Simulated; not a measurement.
# λ, α²F and ρ(T) of TmGa3 (Pm-3m)

How good a conductor is TmGa3 (Pm-3m) when only phonons scatter, and how much computing does the answer need?

Method: DFT PBEsol, scalar-relativistic, plane waves, PAW, the trivalent lanthanide norm-conserving with 4f in the core.

## 1. The starting structure

The structure is cubic, space group Pm-3m (No. 221). The conventional cell has a = 4.188 Å, b = 4.188 Å, c = 4.188 Å, α = 90.00°, β = 90.00°, γ = 90.00°. Nearest to Tm lie 12 Ga at 2.96 Å. Ga has 4 Tm at 2.96 Å and 8 Ga at 2.96 Å nearest. Farther neighbours are not listed.

## 2. Relaxing cell and atoms

Lattice constant and positions set the bands and the force constants, so the cell is relaxed first.

Contents of input.yaml:

```yaml
crystal:
  lattice:
    - [4.188, 0.0, 0.0]
    - [0.0, 4.188, 0.0]
    - [0.0, 0.0, 4.188]
  atoms:
    - { symbol: Tm, position: [0.0, 0.0, 0.0] }
    - { symbol: Ga, position: [0.0, 0.5, 0.5] }
    - { symbol: Ga, position: [0.5, 0.0, 0.5] }
    - { symbol: Ga, position: [0.5, 0.5, 0.0] }
kpoints:
  mp_grid: { grid: [8, 8, 8] }
hamiltonian:
  xc: pbesol
  pseudopotentials:
    kind: paw
    paw: { Tm: "pseudopotentials/pbe/nc/lanthanide_3plus/Tm.nc.paw" }
scf:
  occupations: { method: gaussian, width: 0.1 }
output:
  forces: true
  stress: true
  eigenvalues: true
relax:
  adjacent_minimum: "off"
  f_tol: 0.005
  max_steps: 80
  cell: { stress_tol: 0.05 }
```

Launch:

```
dft run input.yaml --threads 4 --pin off --max-ram 10240MiB --backend cpu --events-out ev --progress --plain --runs-dir out
```

Numbers of over 12 decimals in the logs are rounded to 6 here.

The log of the run:

```text
Warning: <dir> the record states the generating functional pbe (its physics header spells it `PBE`), which answers neither for hamiltonian.xc's functional nor for the pbesol family's — results may be inconsistent (PPs are generated against a specific XC)
Tm: read from a norm-conserving record beside PAW files; such a site has no one-centre terms, and under a hybrid no exact exchange with its core (scaled_semilocal), whatever hamiltonian.pseudopotentials.frozen_core_exchange says
Engine: dft, aarch64-unknown-linux-gnu
Pseudopotentials: kind: paw
Pseudopotential: Tm, nc, valence charge 11, recommended cutoff 680.284656 eV (normal), <dir>
Pseudopotential: Ga, paw, valence charge 13, recommended cutoff 420 eV (normal), Ga.paw
Functional definition: PBEsol
  exchange = pbesol_x
  correlation = pbesol_c
Crystal: 4 atoms, lattice volume = 73.455 Å³
Basis set: ecut = 680.284656 eV, 2945 PW (Γ), exchange–correlation on 72×72×72 points (8 copies of the dense FFT grid, shifted against one another)
Bands: 30, of which v1, the nominal top of the filled ones, is band 25 counted from 1 (24 counted from 0)
Symmetry: 48 space group operations
Space group: Pm-3m (ITA 221), of the structure as read, at distance tolerance 4.2e-5 Å
k-points: 35 of 512
Non-local potential: Tm, projectors of the file, l = 0: 2, l = 1: 2, l = 2: 2, l = 3: 1
Non-local potential: Ga, projectors of the file, l = 0: 2, l = 1: 2, l = 2: 3, l = 3: 1
PAW form: soft (Blöchl's): semilocal exchange-correlation on the pseudo side does not see the compensation charge
PAW frozen core: Ga, regenerated for the run's functional, and the local potential with it (the file was generated under x = pbe(κ = 0.804, μ = 0.219515), c = pbe(β = 0.066725))
PAW one-centre angular grid: Ga, 590 points (default); XC on 64 Gauss nodes
Initial density: superposition of atomic densities (chi_scale 0.1, normalization cell, long waves kept (reshape's long-wave potential 0.00 eV rms))
Initial wavefunctions: pseudopotential atomic-orbital guess
Functional: x = pbesol(κ = 0.804, μ = 0.123457), c = pbesol(β = 0.046)
SCF iter   1: F=—  HF=-12477.676234 eV  |F-HF|=—  |Δ(HF+E_count)|=         —  Δρ=4.26e-2  dr2=2.55e0  ethr=3.10e-3  ⟨swp⟩=5.7  Hψ=4478  notcnv=0
preconditioner: auto → Kerker (q_TF=auto, 2.559 Å⁻¹)  [metal: Δε(μ)=0.071 eV  Ē_g=14.716 eV  σ=0.100 eV  W_gap=0.37  n_scr=18 (ndim 8)  ℏωp=30.0 eV  f_vac=0.000  D(μ)=1.64/eV (n_scr^D=6)]
SCF iter   2: F=—  HF=-12477.077261 eV  |F-HF|=—  |Δ(HF+E_count)|=   5.99e-1  Δρ=2.25e-2  dr2=7.11e-1  ethr=3.10e-3  ⟨swp⟩=3.0  Hψ=2303  notcnv=0  defer=24
preconditioner: auto → Resta (q_TF=auto, 2.559 Å⁻¹)  ε∞=4.7  [insulator: Δε(μ)=0.101 eV  Ē_g=15.504 eV  σ=0.100 eV  W_gap=0.51  n_scr=18 (ndim 8)  ℏωp=30.0 eV  f_vac=0.000  D(μ)=1.15/eV (n_scr^D=6)  ε∞_Penn≈4.7]
SCF iter   3: F=—  HF=-12476.858038 eV  |F-HF|=—  |Δ(HF+E_count)|=   2.19e-1  Δρ=1.02e-2  dr2=1.26e-1  ethr=1.42e-3  ⟨swp⟩=2.2  Hψ=1957  notcnv=0  defer=24
SCF iter   4: F=—  HF=-12476.814423 eV  |F-HF|=—  |Δ(HF+E_count)|=   4.36e-2  Δρ=2.23e-3  dr2=3.29e-3  ethr=2.52e-4  ⟨swp⟩=2.5  Hψ=1980  notcnv=0  defer=24
SCF iter   5: F=—  HF=-12476.815870 eV  |F-HF|=—  |Δ(HF+E_count)|=   1.45e-3  Δρ=7.39e-4  dr2=3.19e-4  ethr=6.59e-6  ⟨swp⟩=2.1  Hψ=1862  notcnv=0  defer=22
SCF iter   6: F=—  HF=-12476.815750 eV  |F-HF|=—  |Δ(HF+E_count)|=   1.20e-4  Δρ=8.74e-5  dr2=4.77e-6  ethr=6.38e-7  ⟨swp⟩=2.0  Hψ=1794  notcnv=0  defer=22
SCF iter   7: F=—  HF=-12476.815759 eV  |F-HF|=—  |Δ(HF+E_count)|=   9.51e-6  Δρ=3.11e-5  dr2=7.99e-7  ethr=9.54e-9  ⟨swp⟩=2.1  Hψ=1858  notcnv=0  defer=20
SCF iter   8: F=-12476.815759 eV  HF=-12476.815759 eV  |F-HF|=7.79e-9  |Δ(HF+E_count)|=   2.82e-7  Δρ=4.75e-6  dr2=1.49e-8  ethr=2.00e-10  ⟨swp⟩=7.6  Hψ=5866  notcnv=0
SCF 1 converged in 8 iterations: F = -12476.815759 eV  dr2 = 1.49e-8
  greatest PAW one-centre occupation: 0.994 electrons in one spin orbital (limit 2), on the Ga atom at site 1 (counted from 0), in its partial waves of l = 2
relax step   1: F+E_penalty+E_count = -12476.81575918 eV  Δ(F+E_penalty+E_count) = +0.000e0 eV  max|allowed force component| = 1.920e-29 eV/Å  Δτ_max = 0.0000 Å  P = -1.483 GPa  Ω = 73.455 Å³  (8 SCF iters, dr2 threshold 1.00e-7 eV, accepted)
Crystal: 4 atoms, lattice volume = 71.027 Å³
Basis set: ecut = 680.284656 eV, 2897 PW (Γ), exchange–correlation on 72×72×72 points (8 copies of the dense FFT grid, shifted against one another)
Initial density: handed on by an earlier stage of this run
Initial wavefunctions: those handed on with the density
iter 1 solved again at ethr=2.11e-5 eV; its pass at ethr=3.10e-3 eV (dr2=1.06e-2 eV) is discarded
SCF iter   1: F=—  HF=-12476.824096 eV  |F-HF|=—  |Δ(HF+E_count)|=         —  Δρ=2.36e-3  dr2=1.07e-2  ethr=2.11e-5  ⟨swp⟩=1.8  Hψ=5790  notcnv=0
preconditioner: auto → Kerker (q_TF=auto, 2.573 Å⁻¹)  [metal: Δε(μ)=0.065 eV  Ē_g=16.075 eV  σ=0.100 eV  W_gap=0.35  n_scr=18 (ndim 8)  ℏωp=30.5 eV  f_vac=0.000  D(μ)=1.15/eV (n_scr^D=6)]
SCF iter   2: F=—  HF=-12476.821875 eV  |F-HF|=—  |Δ(HF+E_count)|=   2.22e-3  Δρ=1.38e-3  dr2=4.02e-3  ethr=2.11e-5  ⟨swp⟩=2.6  Hψ=1755  notcnv=0
SCF iter   3: F=—  HF=-12476.820849 eV  |F-HF|=—  |Δ(HF+E_count)|=   1.03e-3  Δρ=8.25e-4  dr2=6.53e-4  ethr=8.04e-6  ⟨swp⟩=2.0  Hψ=1790  notcnv=0
SCF iter   4: F=—  HF=-12476.820385 eV  |F-HF|=—  |Δ(HF+E_count)|=   4.64e-4  Δρ=1.37e-4  dr2=1.63e-5  ethr=1.31e-6  ⟨swp⟩=2.0  Hψ=1793  notcnv=0
SCF iter   5: F=—  HF=-12476.820388 eV  |F-HF|=—  |Δ(HF+E_count)|=   2.86e-6  Δρ=5.89e-5  dr2=2.05e-6  ethr=3.25e-8  ⟨swp⟩=2.0  Hψ=1814  notcnv=0
SCF iter   6: F=-12476.820387 eV  HF=-12476.820387 eV  |F-HF|=2.14e-8  |Δ(HF+E_count)|=   6.14e-7  Δρ=1.40e-5  dr2=1.71e-7  ethr=8.00e-10  ⟨swp⟩=7.2  Hψ=5703  notcnv=0
SCF 2 converged in 6 iterations: F = -12476.820387 eV  dr2 = 1.71e-7
  greatest PAW one-centre occupation: 0.994 electrons in one spin orbital (limit 2), on the Ga atom at site 3 (counted from 0), in its partial waves of l = 2
relax step   2: F+E_penalty+E_count = -12476.82038707 eV  Δ(F+E_penalty+E_count) = -4.628e-3 eV  max|allowed force component| = 9.729e-30 eV/Å  Δτ_max = 0.0000 Å  P = +1.321 GPa  Ω = 71.027 Å³  energy of the carried Pulay correction = +2.730e-3 eV  (6 SCF iters, dr2 threshold 4.00e-7 eV, accepted)
Crystal: 4 atoms, lattice volume = 72.150 Å³
iter 1 solved again at ethr=4.55e-6 eV; its pass at ethr=3.10e-3 eV (dr2=2.27e-3 eV) is discarded
SCF iter   1: F=—  HF=-12476.824364 eV  |F-HF|=—  |Δ(HF+E_count)|=         —  Δρ=1.12e-3  dr2=2.46e-3  ethr=4.55e-6  ⟨swp⟩=2.0  Hψ=5182  notcnv=0
preconditioner: auto → Kerker (q_TF=auto, 2.567 Å⁻¹)  [metal: Δε(μ)=0.014 eV  Ē_g=16.113 eV  σ=0.100 eV  W_gap=0.08  n_scr=18 (ndim 8)  ℏωp=30.3 eV  f_vac=0.000  D(μ)=1.37/eV (n_scr^D=6)]
SCF iter   2: F=—  HF=-12476.823860 eV  |F-HF|=—  |Δ(HF+E_count)|=   5.05e-4  Δρ=6.52e-4  dr2=9.17e-4  ethr=4.55e-6  ⟨swp⟩=2.6  Hψ=1766  notcnv=0
SCF iter   3: F=—  HF=-12476.823622 eV  |F-HF|=—  |Δ(HF+E_count)|=   2.38e-4  Δρ=3.78e-4  dr2=1.40e-4  ethr=1.83e-6  ⟨swp⟩=2.0  Hψ=1790  notcnv=0
SCF iter   4: F=—  HF=-12476.823524 eV  |F-HF|=—  |Δ(HF+E_count)|=   9.80e-5  Δρ=6.39e-5  dr2=3.63e-6  ethr=2.80e-7  ⟨swp⟩=2.0  Hψ=1792  notcnv=0
SCF iter   5: F=-12476.823525 eV  HF=-12476.823525 eV  |F-HF|=2.80e-7  |Δ(HF+E_count)|=   9.15e-7  Δρ=2.33e-5  dr2=3.69e-7  ethr=8.00e-10  ⟨swp⟩=5.2  Hψ=6063  notcnv=0
SCF 3 converged in 5 iterations: F = -12476.823525 eV  dr2 = 3.69e-7
relax step   3: F+E_penalty+E_count = -12476.82352455 eV  Δ(F+E_penalty+E_count) = -3.137e-3 eV  max|allowed force component| = 3.714e-30 eV/Å  Δτ_max = 0.0000 Å  P = -0.042 GPa  Ω = 72.150 Å³  energy of the carried Pulay correction = +1.456e-3 eV  (5 SCF iters, dr2 threshold 4.00e-7 eV, accepted)
[...]
relax step   4: F+E_penalty+E_count = -12476.82214157 eV  Δ(F+E_penalty+E_count) = +1.383e-3 eV  max|allowed force component| = 8.382e-30 eV/Å  Δτ_max = 0.0000 Å  P = -0.070 GPa  Ω = 72.150 Å³  stress off target by 7.00e-2 GPa  SCF on the basis re-selected at this cell (its energy is not comparable with the rows above)  (6 SCF iters)
[...]
relax step   5: F+E_penalty+E_count = -12476.82222080 eV  Δ(F+E_penalty+E_count) = -7.923e-5 eV  max|allowed force component| = 1.473e-29 eV/Å  Δτ_max = 0.0000 Å  P = -0.002 GPa  Ω = 72.092 Å³  energy of the carried Pulay correction = +6.602e-5 eV  (4 SCF iters, dr2 threshold 1.22e-8 eV, accepted)
iter 1 solved again at ethr=1.64e-9 eV; its pass at ethr=3.10e-3 eV (dr2=8.20e-7 eV) is discarded
SCF iter   1: F=—  HF=-12476.822180 eV  |F-HF|=—  |Δ(HF+E_count)|=         —  Δρ=4.55e-6  dr2=1.18e-8  ethr=1.64e-9  ⟨swp⟩=4.5  Hψ=8311  notcnv=0
preconditioner: auto → Kerker (q_TF=auto, 2.567 Å⁻¹)  [metal: Δε(μ)=0.024 eV  Ē_g=16.086 eV  σ=0.100 eV  W_gap=0.14  n_scr=18 (ndim 8)  ℏωp=30.3 eV  f_vac=0.000  D(μ)=1.33/eV (n_scr^D=6)]
SCF iter   2: F=—  HF=-12476.822181 eV  |F-HF|=—  |Δ(HF+E_count)|=   1.02e-6  Δρ=2.90e-6  dr2=5.86e-9  ethr=2.35e-11  ⟨swp⟩=2.0  Hψ=1884  notcnv=0
SCF iter   3: F=—  HF=-12476.822181 eV  |F-HF|=—  |Δ(HF+E_count)|=  4.58e-10  Δρ=9.48e-7  dr2=6.18e-10  ethr=1.17e-11  ⟨swp⟩=2.2  Hψ=1703  notcnv=0
SCF iter   4: F=—  HF=-12476.822181 eV  |F-HF|=—  |Δ(HF+E_count)|=  3.66e-10  Δρ=4.05e-7  dr2=2.41e-10  ethr=1.24e-12  ⟨swp⟩=2.1  Hψ=1719  notcnv=0
SCF iter   5: F=-12476.822181 eV  HF=-12476.822181 eV  |F-HF|=1.46e-11  |Δ(HF+E_count)|=  2.36e-11  Δρ=1.78e-7  dr2=3.77e-11  ethr=1.00e-12  ⟨swp⟩=3.7  Hψ=4758  notcnv=0
SCF 6 converged in 5 iterations: F = -12476.822181 eV  dr2 = 3.77e-11
relax step   6: F+E_penalty+E_count = -12476.82218123 eV  Δ(F+E_penalty+E_count) = +3.958e-5 eV  max|allowed force component| = 4.049e-29 eV/Å  Δτ_max = 0.0000 Å  P = -0.003 GPa  Ω = 72.092 Å³  stress off target by 2.96e-3 GPa  SCF on the basis re-selected at this cell (its energy is not comparable with the rows above)  (5 SCF iters)
basis re-selected at this cell: Δ(F+E_penalty+E_count) = +3.958e-5 eV, ΔP = -0.001 GPa vs the last step (what re-selecting the basis moved, of the pressure what is left beyond the Pulay correction that the steps carried, after the strain that the cell walked since its last selection, with what the two solves' SCF thresholds leave and, on support functions, any second-order correction that the steps lacked; it is no m [...]
SCF converged after 5 iterations
Free energy (F): -12476.822181 eV
Harris-Foulkes:  -12476.822181 eV  (|F-HF|=1.46e-11)
Internal energy: -12476.815556 eV  (E = F + TS)
E sigma→0 (E₀):  -12476.818869 eV
Entropy (-TS):   -0.006625 eV (-1.656 meV/atom)
Fermi energy:    12.043232 eV
--- Per-component energies (eV) ---
  E_band       = -139.233856
  E_kinetic    = 663.772039
  E_local      = -5679.960412  (includes V_loc(G=0)·N_el)
  E_nonlocal   = 1253.358519
  E_hartree    = 2617.569027
  E_xc         = -524.418272
  E_vxc        = -390.580293  (∫ρ·V_xc dr)
  E_paw        = -5840.866149  (= ΣΔE_a)
  E_vpaw       = -1220.961828  (= ΣTr[D̂ρ^β])
  E_aug_tail   = -0.000007  (compensation charges beyond the density's cutoff)
  E_ewald      = -4968.859234
  E_core_change = 2.588933  (= ΣΔE_core)
  E_smearing   = -0.006625  (= −TS)
  E_closure    = -0.000000  (closes the sum)
  Σ components = -12476.822181   (vs F -12476.822181, Δ=0.00e0)
--- Forces (eV/Å), atoms counted from 1 ---
  atom   1  Tm     0.00000000     0.00000000     0.00000000
  atom   2  Ga    -0.00000000    -0.00000000     0.00000000
  atom   3  Ga     0.00000000    -0.00000000     0.00000000
  atom   4  Ga     0.00000000     0.00000000    -0.00000000
  max |Σ_I F_I| component: 4.26e-29 eV/Å
--- Stress (GPa, compression-positive) ---
       -0.002957      -0.000000      -0.000000
       -0.000000      -0.002957      -0.000000
       -0.000000      -0.000000      -0.002957
  P = ⅓ Tr σ = -0.0030 GPa (-0.030 kbar)
--- Band table (eV; the first three rows and the last of 35) ---
  k-point 0: bands = [... 21 lower, 8.6159, 10.4602, 10.4602, 10.4602, 14.8405, 14.8405, 14.8405, 15.0532, ... 1 higher]
  k-point 1: bands = [... 21 lower, 8.7384, 10.4558, 10.4558, 11.0165, 14.4103, 14.4103, 14.8397, 14.8735, ... 1 higher]
  k-point 2: bands = [... 21 lower, 9.1083, 10.4231, 10.4231, 11.9688, 13.1857, 13.9537, 13.9537, 14.9566, ... 1 higher]
  k-point 34: bands = [... 21 lower, 6.2718, 7.8047, 9.6334, 9.6334, 9.6334, 14.2558, 16.4665, 16.4665, ... 1 higher]
--- Relaxed structure (4 steps of the walk, 4 accepted, 2 SCFs on fresh bases) ---
  F+E_penalty+E_count = -12476.82218123 eV   max|allowed force component| = 4.049e-29 eV/Å   (the final SCF, on the basis selected at the relaxed cell)
  cell:  # Å, volume = 72.0918 Å³
    - [4.161936, 0, 0]
    - [0, 4.161936, 0]
    - [0, 0, 4.161936]
  atoms:
    - { symbol: Tm, position: [0, 0, 0] }
    - { symbol: Ga, position: [0, 0.500000, 0.500000] }
    - { symbol: Ga, position: [0.500000, 0, 0.500000] }
    - { symbol: Ga, position: [0.500000, 0.500000, 0] }
```

Wall time 15 s (4 threads of Arm Neoverse V1, shared host); peak memory 0.5 GiB.

The files freeze the 4f shell of Tm into the core, so its moment is left out.

The steps of the relaxation:

```
step  energy less that of the first step (eV)  largest force component (eV/Å)  pressure (GPa)  volume (Å³)
   1                                   0.0000                          0.0000           -1.48        73.45
   2                                  -0.0046                          0.0000            1.32        71.03
   3                                  -0.0078                          0.0000           -0.04        72.15
  4*                                  -0.0064                          0.0000           -0.07        72.15
   5                                  -0.0065                          0.0000            0.00        72.09
  6*                                  -0.0064                          0.0000            0.00        72.09
```

Relaxation steps marked * repeat the geometry before them on a plane-wave basis chosen anew for their cell, so energy and pressure can jump there.

The run keeps the 48 symmetry operations that it works with, so distortions that break them were not tested.

```
conventional cell, symmetrised  before  after  change
                         a (Å)   4.188  4.162  -0.6 %
                         b (Å)   4.188  4.162  -0.6 %
                         c (Å)   4.188  4.162  -0.6 %
              volume (Å³/atom)   18.36  18.02  -1.9 %
```

The relaxed structure:

```cif
data_structure
_symmetry_space_group_name_H-M 'P 1'
_symmetry_Int_Tables_number 1
_cell_length_a 4.1619
_cell_length_b 4.1619
_cell_length_c 4.1619
_cell_angle_alpha 90.000
_cell_angle_beta 90.000
_cell_angle_gamma 90.000
_cell_volume 72.09
loop_
_atom_site_label
_atom_site_type_symbol
_atom_site_fract_x
_atom_site_fract_y
_atom_site_fract_z
_atom_site_occupancy
Tm1 Tm 0.00000 0.00000 0.00000 1
Ga2 Ga 0.00000 0.50000 0.50000 1
Ga3 Ga 0.50000 0.00000 0.50000 1
Ga4 Ga 0.50000 0.50000 0.00000 1
```

This step gave:

```
pressure          : -0.002957 GPa
volume per atom   : 18.02 Å³
metallic on mesh  : yes
gap on the k-mesh : 0 eV
```

The largest force is now zero by symmetry and the largest stress component 0.0030 GPa, small enough for phonons.

(Part 1 of 4 ends here.)

[Logs are printed without paths, hosts, clocks, repeated set-up lines and the standing remarks that a program may print on its own settings, such as how far it seeks lower states.]

[Hosts, paths, dates, database ids (printed as entryN), source tags and the programs' standing remarks are cut or masked in the printed files.]
